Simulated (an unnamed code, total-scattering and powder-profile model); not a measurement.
# Cell from a noisy scan: CdCu2Si2

Simulated profile: kinematic lines, pseudo-Voigt shape with a Gaussian part from the instrument and a Lorentzian part 0.9λ/(D cos θ) + 4ε tan θ from the sample; no absorption or asymmetry.

Set-up: Co Kα1+Kα2 X-rays, λ = 1.789 Å (Kα1); 5° to 80° in steps of 0.02°; instrument width H² = U tan²θ + V tan θ + W with U = 0.00412, V = -0.00109, W = 0.0113 deg²; strongest peak 30000 counts, Poisson noise, background 1 % of it at low angle. The phase is pure CdCu2Si2. The structure is made up (other elements in a known structure type) and was relaxed with DFT (PBEsol) in that symmetry; it need not be stable. Peaks picked from the smoothed scan:

```csv
2θ (°),height,FWHM (°)
20.257,0.9,0.130
28.647,27.0,0.134
38.165,1.2,0.161
41.070,39.4,0.216
43.580,100.0,0.164
55.066,31.7,0.192
57.378,3.4,0.144
59.547,13.8,0.128
63.232,4.1,0.127
70.967,15.9,0.256
76.700,10.6,0.120
76.893,5.3,0.088
```

Picked widths are read at half the prominence, so those of peaks with close neighbours or at the end of the range are artefacts. Some picked peaks are Kα2 partners.

**Task.** Index the well-separated peaks and refine the cell.

On tetragonal axes (1/d² = (h² + k²)/a² + l²/c²) the peaks free of neighbours at other d are 28.647° = 101, 43.580° = 112, 55.066° = 200, 57.378° = 114, 59.547° = 105, 63.232° = 211, 76.700° = 116. Least squares on the picked positions gives a = 3.8700 Å, c = 10.1766 Å, r.m.s. 0.0059° in 2θ. The other picked peaks are weak, overlap or lie at the end of the range, and are left out of the fit. Where Kα1 and Kα2 aren't resolved the maximum lies above the Kα1 position, which biases the cell low.

The simulation used a = 3.8702 Å, c = 10.1766 Å in I4/mmm, with an ideal sample; 14 lines above 0.2 % of the strongest lie in the range and 12 maxima were picked. The fitted edges miss the true ones by up to 0.0002 Å.

All indices obey h+k+l=2n, so the lattice is body-centred (I). The space group sets no further condition on zones or rows. Absences alone leave I4, I-4, I4/m, I422, I4mm, I-4m2, I-42m and I4/mmm; intensities must choose among them.

Cost of the run (unnamed code, cell relaxation, PBEsol, spin-polarised, CdCu2Si2, 5 atoms, k-mesh 10×10×10, cutoff 420 eV): 94 s of wall time on 4 threads of Arm Neoverse V1, shared host.

[Logs are printed without paths, hosts, clocks, repeated set-up lines and the standing remarks that a program may print on its own settings, such as how far it seeks lower states.]

[A formula made up here can match a known compound.]
